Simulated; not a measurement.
# linear Ni chain, moments started antiparallel under tension and compression

Does stretching change the magnetism or the channel count of the linear Ni chain, moments started antiparallel?

Calculated with an electronic-structure code; DFT PBE, plane waves, PAW; relaxation of a chain's period, in the first sound run; inputs show where later runs differ.

Report form: the programs' logs are mostly left out.

In doubt: warnings of the run leave room for a lower electronic state (steps 8, 9, 10, 11), so energies may not be the lowest and differences between runs may mislead.

### 1. Starting point

The cell holds 2 atoms: 2 Ni. Its edges and angles: a = 7.500 Å, b = 7.500 Å, c = 4.712 Å, α = 90.0°, β = 90.0°, γ = 90.0°. Vacuum lies along a and b. The structure's axis is c.

### 2. Relaxation of atoms and period

Band widths follow the bond lengths, so the chain is relaxed first. The atoms and the third cell vector are free; the box across stays fixed as vacuum. Moments are seeded so that a magnetic state can form if it lies lower. A Fermi-Dirac smearing is set since the result may be a metal. The pressure printed is a third of the stress's trace over the whole box, vacuum included; only the stress along the axis is relaxed.

Input file input.yaml:

```yaml
crystal:
  lattice:
    - [7.5, 0.0, 0.0]
    - [0.0, 7.5, 0.0]
    - [0.0, 0.0, 4.712]
  atoms:
    - { symbol: Ni, position: [0.5, 0.5, 0.0], spin: 1.0 }
    - { symbol: Ni, position: [0.5, 0.5, 0.5], spin: -1.0 }
magnetization:
  spin_polarized: true
kpoints:
  mp_grid: { grid: [1, 1, 17] }
scf:
  occupations: { method: fermi_dirac, width: 0.05 }
hamiltonian:
  xc: pbe
relax:
  cell: { fix: [a, b, alpha, beta, gamma] }
  max_steps: 60
```

Command:

```sh
dft run input.yaml --threads 4 --pin off --max-ram 8192MiB --backend cpu --events-out ev --progress --plain --runs-dir out
```

The job ended after 13 s (4 threads of Arm Neoverse V2, shared host; peak memory 0.56 GiB).

The steps of the relaxation:

| step | energy less that of the first step (eV) | largest force component (eV/Å) | pressure (GPa) | volume (Å³) |
| --- | --- | --- | --- | --- |
| 1 | 0.0000 | 0.0000 | -0.81 | 265.05 |
| 2 | -0.0791 | 0.0000 | -0.77 | 259.13 |
| 3 | -0.2355 | 0.0000 | -0.46 | 246.21 |
| 4 | -0.2577 | 0.0000 | 0.03 | 238.64 |
| 5 | -0.2590 | 0.0000 | -0.06 | 239.85 |
| 6* | -0.2571 | 0.0000 | -0.06 | 239.85 |
| 7 | -0.2571 | 0.0000 | -0.07 | 240.08 |
| 8* | -0.2571 | 0.0000 | -0.07 | 240.08 |

Relaxation steps marked * repeat the geometry before them on a plane-wave basis chosen anew for their cell, so energy and pressure can jump there.

Forces are held to the 16 operations that the run works with; a distortion that breaks them can't arise in this run.

| cell as run | before | after | change |
| --- | --- | --- | --- |
| c (Å) | 4.712 | 4.268 | -9.4 % |

Final coordinates:

```xyz
2
Lattice="7.5000 0.0000 0.0000 0.0000 7.5000 0.0000 0.0000 0.0000 4.2680" Properties=species:S:1:pos:R:3
Ni    3.7500    3.7500    0.0000
Ni    3.7500    3.7500    2.1340
```

Numbers from this step:

```yaml
energy_at_zero_smearing: -11673.5365 eV
cell_length_along_the_wire: 4.268 Å
```

The cell's length comes to 4.268 Å with no moment. The two atoms stand evenly on a line, so the true period is half of it.

### 3. The chain at a fixed length, period over the relaxed period 0.88, k-mesh 1×1×22

This step: DFT PBE, plane waves, PAW; channels and complex bands of a perfect chain.

The period is set to 0.88 times the relaxed one: shorter bonds widen the bands.

The cell differs from the one that the last finished run ended in (c 4.268 → 3.756 Å).

input.yaml, the sections that differ from step 2:

```yaml
crystal:
  lattice:
    - [7.5, 0.0, 0.0]
    - [0.0, 7.5, 0.0]
    - [0.0, 0.0, 3.755869254]
  atoms:
    - { symbol: Ni, position: [0.5, 0.5, 0.0], spin: 1.0 }
    - { symbol: Ni, position: [0.5, 0.5, 0.5], spin: -1.0 }
kpoints:
  mp_grid: { grid: [1, 1, 22] }
output:
  transmission:
    e_range: [-2, 2]
    de: 0.035
    kmesh: [1, 1]
    reduced_basis: true
    leads: [[0, 0]]
  stress: true
# magnetization, scf, hamiltonian: as in step 2
# relax: removed
```

Run time: 35 s. Hardware: 4 threads; peak memory 0.52 GiB; 2.1 min of CPU time.

Numbers from this step:

| Quantity | Value |
| --- | --- |
| energy at zero smearing | -11672.6967 eV |
| total moment | 0.2291 μB |
| absolute moment | 0.2325 μB |
| channels at the energy nearest the Fermi level, spin up | 4 |
| channels at the energy nearest the Fermi level, spin down | 4 |
| conductance of the lead as this run defines it | 4.067 G₀ |
| band gap | 0 eV |

Table of open channels of the lead by energy, zero at the Fermi level:

| energy (eV) | spin up | spin down |
| --- | --- | --- |
| -2.000 | 4 | 4 |
| -1.895 | 4 | 4 |
| -1.790 | 4 | 4 |
| -1.685 | 4 | 4 |
| -1.615 | 4 | 4 |
| -1.510 | 4 | 4 |
| -1.405 | 4 | 4 |
| -1.300 | 6 | 4 |
| -1.195 | 6 | 6 |
| -1.090 | 6 | 6 |
| -0.985 | 6 | 6 |
| -0.915 | 6 | 6 |
| -0.810 | 6 | 6 |
| -0.705 | 6 | 6 |
| -0.600 | 6 | 6 |
| -0.495 | 6 | 6 |
| -0.390 | 6 | 6 |
| -0.285 | 6 | 6 |
| -0.215 | 6 | 6 |
| -0.110 | 4 | 6 |
| -0.005 | 4 | 4 |
| 0.100 | 4 | 4 |
| 0.205 | 4 | 4 |
| 0.310 | 3 | 4 |
| 0.415 | 3 | 4 |
| 0.485 | 3 | 3 |
| 0.590 | 1 | 3 |
| 0.695 | 1 | 1 |
| 0.800 | 1 | 1 |
| 0.905 | 1 | 1 |
| 1.010 | 1 | 1 |
| 1.115 | 1 | 1 |
| 1.185 | 1 | 1 |
| 1.290 | 1 | 1 |
| 1.395 | 1 | 1 |
| 1.500 | 1 | 1 |
| 1.605 | 1 | 1 |
| 1.710 | 1 | 1 |
| 1.815 | 1 | 1 |
| 1.885 | 1 | 1 |

Site moment by atom:

| atom | site moment (μB) |
| --- | --- |
| Ni1 | 0.103 |
| Ni2 | 0.103 |

At the computed energy nearest the Fermi level there are 4 spin-up and 4 spin-down channels, and the thermal average gives 4.07 G₀.

### 4. At a set period, period over the relaxed period 0.92, k-mesh 1×1×21

The period is set to 0.92 times the relaxed one: shorter bonds widen the bands.

The cell differs from the one that the last finished run ended in (c 3.756 → 3.927 Å).

input.yaml, as its differences from that of step 3:

```diff
@@ -4,3 +4,3 @@
     - [0.0, 7.5, 0.0]
-    - [0.0, 0.0, 3.755869254]
+    - [0.0, 0.0, 3.9265905837]
   atoms:
@@ -11,3 +11,3 @@
 kpoints:
-  mp_grid: { grid: [1, 1, 22] }
+  mp_grid: { grid: [1, 1, 21] }
 scf:
```

The job ended after 46 s (4 threads; peak memory 0.66 GiB).

At the computed energy nearest the Fermi level there are 5 spin-up and 1 spin-down channels, and the thermal average gives 3.03 G₀.

For the conductance of the lead as this run defines it, step 3 gave 4.07 G₀; this run, with period over the relaxed period 0.92 and k-mesh 1×1×21, gives 3.03 G₀ (-25 %).

### 5. The chain at a fixed length, period over the relaxed period 0.96, k-mesh 1×1×20

The period is set to 0.96 times the relaxed one: shorter bonds widen the bands.

The cell differs from the one that the last finished run ended in (c 3.927 → 4.097 Å).

input.yaml, as its differences from that of step 4:

```diff
@@ -4,3 +4,3 @@
     - [0.0, 7.5, 0.0]
-    - [0.0, 0.0, 3.9265905837]
+    - [0.0, 0.0, 4.0973119135]
   atoms:
@@ -11,3 +11,3 @@
 kpoints:
-  mp_grid: { grid: [1, 1, 21] }
+  mp_grid: { grid: [1, 1, 20] }
 scf:
```

Wall time 94 s (4 threads); peak memory 0.66 GiB.

At the computed energy nearest the Fermi level there are 1 spin-up and 5 spin-down channels, and the thermal average gives 3.01 G₀.

For the conductance of the lead as this run defines it, step 3 gave 4.07 G₀; this run, with period over the relaxed period 0.96 and k-mesh 1×1×20, gives 3.01 G₀ (-26 %).

### 6. At a set period, period over the relaxed period 1, k-mesh 1×1×19

The period is set to 1.0 times the relaxed one, as the point of reference.

input.yaml, as its differences from that of step 5:

```diff
@@ -4,3 +4,3 @@
     - [0.0, 7.5, 0.0]
-    - [0.0, 0.0, 4.0973119135]
+    - [0.0, 0.0, 4.2680332432]
   atoms:
@@ -11,3 +11,3 @@
 kpoints:
-  mp_grid: { grid: [1, 1, 20] }
+  mp_grid: { grid: [1, 1, 19] }
 scf:
```

It took 89 s on 4 threads; peak memory 0.64 GiB; 5.5 min of CPU time.

Table of open channels of the lead by energy, zero at the Fermi level:

| energy (eV) | spin up | spin down |
| --- | --- | --- |
| -2.000 | 3 | 3 |
| -1.790 | 5 | 3 |
| -1.615 | 5 | 3 |
| -1.405 | 6 | 3 |
| -1.195 | 5 | 4 |
| -0.985 | 5 | 4 |
| -0.810 | 4 | 5 |
| -0.600 | 1 | 5 |
| -0.390 | 1 | 6 |
| -0.215 | 1 | 6 |
| -0.005 | 1 | 5 |
| 0.205 | 1 | 4 |
| 0.415 | 1 | 4 |
| 0.590 | 1 | 3 |
| 0.800 | 1 | 1 |
| 1.010 | 1 | 1 |
| 1.185 | 1 | 1 |
| 1.395 | 1 | 1 |
| 1.605 | 1 | 1 |
| 1.815 | 1 | 1 |

At the computed energy nearest the Fermi level there are 1 spin-up and 5 spin-down channels, and the thermal average gives 3.00 G₀.

Between step 3 and this run (period over the relaxed period 1 and k-mesh 1×1×19) the value for the conductance of the lead as this run defines it moves from 4.07 G₀ to 3.00 G₀ (-26 %).

### 7. The chain at a fixed length, period over the relaxed period 1.04, k-mesh 1×1×19

The period is set to 1.04 times the relaxed one: longer bonds narrow the bands.

The cell differs from the one that the last finished run ended in (c 4.268 → 4.439 Å).

input.yaml, as its differences from that of step 6:

```diff
@@ -4,3 +4,3 @@
     - [0.0, 7.5, 0.0]
-    - [0.0, 0.0, 4.2680332432]
+    - [0.0, 0.0, 4.4387545729]
   atoms:
```

Wall time 88 s (4 threads); peak memory 0.66 GiB.

At the computed energy nearest the Fermi level there are 5 spin-up and 1 spin-down channels, and the thermal average gives 3.00 G₀. The change of length costs -0.004 eV a cell and leaves an absolute moment of 2.40 μB a cell.

### 8. At a set period, period over the relaxed period 1.08, k-mesh 1×1×18

The period is set to 1.08 times the relaxed one: longer bonds narrow the bands.

The cell differs from the one that the last finished run ended in (c 4.439 → 4.609 Å).

input.yaml, as its differences from that of step 7:

```diff
@@ -4,3 +4,3 @@
     - [0.0, 7.5, 0.0]
-    - [0.0, 0.0, 4.4387545729]
+    - [0.0, 0.0, 4.6094759026]
   atoms:
@@ -11,3 +11,3 @@
 kpoints:
-  mp_grid: { grid: [1, 1, 19] }
+  mp_grid: { grid: [1, 1, 18] }
 scf:
```

The job ended after 2.1 min (4 threads; peak memory 0.68 GiB; 7.8 min of CPU time).

At the computed energy nearest the Fermi level there are 2 spin-up and 2 spin-down channels, and the thermal average gives 2.35 G₀. The change of length costs 0.432 eV a cell and leaves an absolute moment of 1.55 μB a cell.

Between step 3 and this run (period over the relaxed period 1.08 and k-mesh 1×1×18) the value for the conductance of the lead as this run defines it moves from 4.07 G₀ to 2.35 G₀ (-42 %).

### 9. At a set period, period over the relaxed period 1.13, k-mesh 1×1×17

The period is set to 1.13 times the relaxed one: longer bonds narrow the bands.

The cell differs from the one that the last finished run ended in (c 4.609 → 4.823 Å).

input.yaml, as its differences from that of step 8:

```diff
@@ -4,3 +4,3 @@
     - [0.0, 7.5, 0.0]
-    - [0.0, 0.0, 4.6094759026]
+    - [0.0, 0.0, 4.8228775648]
   atoms:
@@ -11,3 +11,3 @@
 kpoints:
-  mp_grid: { grid: [1, 1, 18] }
+  mp_grid: { grid: [1, 1, 17] }
 scf:
```

It took 2 min on 4 threads; peak memory 0.69 GiB.

Table of open channels of the lead by energy, zero at the Fermi level:

| energy (eV) | spin up | spin down |
| --- | --- | --- |
| -2.000 | 1 | 1 |
| -1.790 | 1 | 1 |
| -1.615 | 2 | 2 |
| -1.405 | 2 | 2 |
| -1.195 | 0 | 0 |
| -0.985 | 4 | 4 |
| -0.810 | 3 | 3 |
| -0.600 | 1 | 1 |
| -0.390 | 2 | 2 |
| -0.215 | 2 | 2 |
| -0.005 | 2 | 2 |
| 0.205 | 2 | 2 |
| 0.415 | 1 | 1 |
| 0.590 | 1 | 1 |
| 0.800 | 1 | 1 |
| 1.010 | 1 | 1 |
| 1.185 | 1 | 1 |
| 1.395 | 1 | 1 |
| 1.605 | 1 | 1 |
| 1.815 | 1 | 1 |

At the computed energy nearest the Fermi level there are 2 spin-up and 2 spin-down channels, and the thermal average gives 2.16 G₀. The change of length costs 0.590 eV a cell and leaves an absolute moment of 1.95 μB a cell.

For the conductance of the lead as this run defines it, step 3 gave 4.07 G₀; this run, with period over the relaxed period 1.13 and k-mesh 1×1×17, gives 2.16 G₀ (-47 %).

### 10. The chain at a fixed length, period over the relaxed period 1.2, k-mesh 1×1×16

The period is set to 1.2 times the relaxed one: longer bonds narrow the bands.

The cell differs from the one that the last finished run ended in (c 4.823 → 5.122 Å).

input.yaml, as its differences from that of step 9:

```diff
@@ -4,3 +4,3 @@
     - [0.0, 7.5, 0.0]
-    - [0.0, 0.0, 4.8228775648]
+    - [0.0, 0.0, 5.1216398918]
   atoms:
@@ -11,3 +11,3 @@
 kpoints:
-  mp_grid: { grid: [1, 1, 17] }
+  mp_grid: { grid: [1, 1, 16] }
 scf:
```

Wall time 1.7 min (4 threads); peak memory 0.71 GiB.

At the computed energy nearest the Fermi level there are 2 spin-up and 2 spin-down channels, and the thermal average gives 2.02 G₀. The change of length costs 0.870 eV a cell and leaves an absolute moment of 2.38 μB a cell.

For the conductance of the lead as this run defines it, step 3 gave 4.07 G₀; this run, with period over the relaxed period 1.2 and k-mesh 1×1×16, gives 2.02 G₀ (-50 %).

### 11. The chain at a fixed length, period over the relaxed period 1.3, k-mesh 1×1×15

The period is set to 1.3 times the relaxed one: longer bonds narrow the bands.

The cell differs from the one that the last finished run ended in (c 5.122 → 5.548 Å).

input.yaml, as its differences from that of step 10:

```diff
@@ -4,3 +4,3 @@
     - [0.0, 7.5, 0.0]
-    - [0.0, 0.0, 5.1216398918]
+    - [0.0, 0.0, 5.5484432161]
   atoms:
@@ -11,3 +11,3 @@
 kpoints:
-  mp_grid: { grid: [1, 1, 16] }
+  mp_grid: { grid: [1, 1, 15] }
 scf:
```

It took 2 min on 4 threads; peak memory 0.68 GiB; 7.4 min of CPU time.

At the computed energy nearest the Fermi level there are 1 spin-up and 1 spin-down channels, and the thermal average gives 1.30 G₀. The change of length costs 1.294 eV a cell and leaves an absolute moment of 2.64 μB a cell.

Between step 3 and this run (period over the relaxed period 1.3 and k-mesh 1×1×15) the value for the conductance of the lead as this run defines it moves from 4.07 G₀ to 1.30 G₀ (-68 %).

### 12. Side by side

Times are for 4 threads of Arm Neoverse V2, shared host. The series side by side:

| no. | period over the relaxed period | conductance of the lead as this run defines it (G₀) | absolute moment (μB) | energy at zero smearing less the lowest (eV) | time | memory (GiB) |
| --- | --- | --- | --- | --- | --- | --- |
| 1 | 0.88 | 4.067 | 0.2325 | 1.185 | 35 s | 0.52 |
| 2 | 0.92 | 3.033 | 2.239 | 0.5143 | 46 s | 0.66 |
| 3 | 0.96 | 3.006 | 2.317 | 0.1523 | 94 s | 0.66 |
| 4 | 1 | 3.000 | 2.340 | 0.003679 | 89 s | 0.64 |
| 5 | 1.04 | 2.999 | 2.398 | 0 | 88 s | 0.66 |
| 6 | 1.08 | 2.354 | 1.548 | 0.4361 | 2.1 min | 0.68 |
| 7 | 1.13 | 2.159 | 1.950 | 0.5935 | 2 min | 0.69 |
| 8 | 1.2 | 2.022 | 2.378 | 0.8733 | 1.7 min | 0.71 |
| 9 | 1.3 | 1.300 | 2.645 | 1.298 | 2 min | 0.68 |

### 13. A varied input

This step: DFT PBE, plane waves, PAW; channels and complex bands of a perfect chain; changed: scf.mixing.algorithm = "msr1", scf.mixing.beta = 0.2, scf.mixing.ndim = 4.

The atoms of the run at the relaxed period are kept and the input is varied, to see whether the result depends on it.

input.yaml, the sections that differ from step 11:

```yaml
crystal:
  lattice:
    - [7.5, 0.0, 0.0]
    - [0.0, 7.5, 0.0]
    - [0.0, 0.0, 4.2680332432]
  atoms:
    - { symbol: Ni, position: [0.5, 0.5, 0.0], spin: 1.0 }
    - { symbol: Ni, position: [0.5, 0.5, 0.5], spin: -1.0 }
kpoints:
  mp_grid: { grid: [1, 1, 19] }
scf:
  occupations: { method: fermi_dirac, width: 0.05 }
  mixing: { algorithm: msr1, beta: 0.2, ndim: 4 }
# magnetization, hamiltonian, output: as in step 11
```

It took 86 s on 4 threads; peak memory 0.66 GiB; 5.3 min of CPU time.

This step gave:

```yaml
energy_at_zero_smearing: -11673.8782 eV
total_moment: 2.244 μB
absolute_moment: 2.340 μB
channels_at_the_energy_nearest_the_fermi_level_spin_down: 5
conductance_of_the_lead_as_this_run_defines_it: 3.000 G₀
```

The open channels of the lead by energy, zero at the Fermi level:

| energy (eV) | spin up | spin down |
| --- | --- | --- |
| -2.00 | 3 | 3 |
| -1.90 | 4 | 3 |
| -1.79 | 5 | 3 |
| -1.69 | 5 | 3 |
| -1.58 | 5 | 3 |
| -1.48 | 5 | 3 |
| -1.37 | 6 | 3 |
| -1.23 | 6 | 4 |
| -1.12 | 5 | 4 |
| -1.02 | 5 | 4 |
| -0.92 | 5 | 4 |
| -0.81 | 4 | 5 |
| -0.70 | 3 | 5 |
| -0.60 | 1 | 5 |
| -0.49 | 1 | 6 |
| -0.39 | 1 | 6 |
| -0.28 | 1 | 6 |
| -0.18 | 1 | 6 |
| -0.07 | 1 | 5 |
| -0.01 | 1 | 5 |
| 0.07 | 1 | 5 |
| 0.17 | 1 | 4 |
| 0.28 | 1 | 4 |
| 0.38 | 1 | 4 |
| 0.48 | 1 | 4 |
| 0.59 | 1 | 3 |
| 0.69 | 1 | 1 |
| 0.80 | 1 | 1 |
| 0.91 | 1 | 1 |
| 1.01 | 1 | 1 |
| 1.11 | 1 | 1 |
| 1.22 | 1 | 1 |
| 1.36 | 1 | 1 |
| 1.47 | 1 | 1 |
| 1.57 | 1 | 1 |
| 1.68 | 1 | 1 |
| 1.78 | 1 | 1 |
| 1.89 | 1 | 1 |
| 1.99 | 1 | 1 |

Site moment by atom:

| atom | site moment (μB) |
| --- | --- |
| Ni1 | 1.09 |
| Ni2 | 1.09 |

It took 86 s against 89 s for the run it varies, and the conductance is 3.00 G₀ against 3.00 G₀.

The total moment, absolute moment, channels at the energy nearest the Fermi level, spin up and channels at the energy nearest the Fermi level, spin down stay within 0.2 % plus 0.001 of the run it varies.

### 14. What came out

| Property | Result |
| --- | --- |
| relaxed cell length | 4.268 Å |
| conductance at period × 0.88 | 4.07 G₀ |
| conductance at period × 1.0 | 3.00 G₀ |
| conductance at period × 1.13 | 2.16 G₀ |
| conductance at period × 1.3 | 1.30 G₀ |
| absolute moment at period × 0.88 | 0.232 μB |
| absolute moment at period × 1.0 | 2.34 μB |
| absolute moment at period × 1.3 | 2.64 μB |

What this shows: The moment is 0.23 μB at the shortest period and 2.64 μB at the longest; it jumps by 2.01 μB between two neighbouring lengths, a change of magnetic state rather than a smooth growth. The conductance goes from 4.07 G₀ at the shortest period to 1.30 G₀ at the longest, while the magnetic state changes too. The relaxation ended on 0.00 μB and the later run at its final period on 2.34 μB; the two differ in mesh and start, so the moment is sensitive to these here. At the relaxed period it is a straight line with bonds of 2.13 Å, as the straight start enforces by symmetry. Transport is coherent and elastic here: the atoms are frozen, so scattering by vibrations plays no part. No search over magnetic orders was made; another may lie lower. The program warns that another magnetic order came up in at least one run, so relaxation and transmission may not share one magnetic state, and it may not be the lowest. Conductances of a perfect chain off the multiples of half a G0 come from band edges within the thermal window; the square box also splits pairs of bands that an isolated chain keeps degenerate, which moves such edges.

[Logs are printed without paths, hosts, clocks, repeated set-up lines and the standing remarks that a program may print on its own settings, such as how far it seeks lower states.]

[Hosts, paths, dates, database ids (printed as entryN), source tags and the programs' standing remarks are cut or masked in the printed files.]
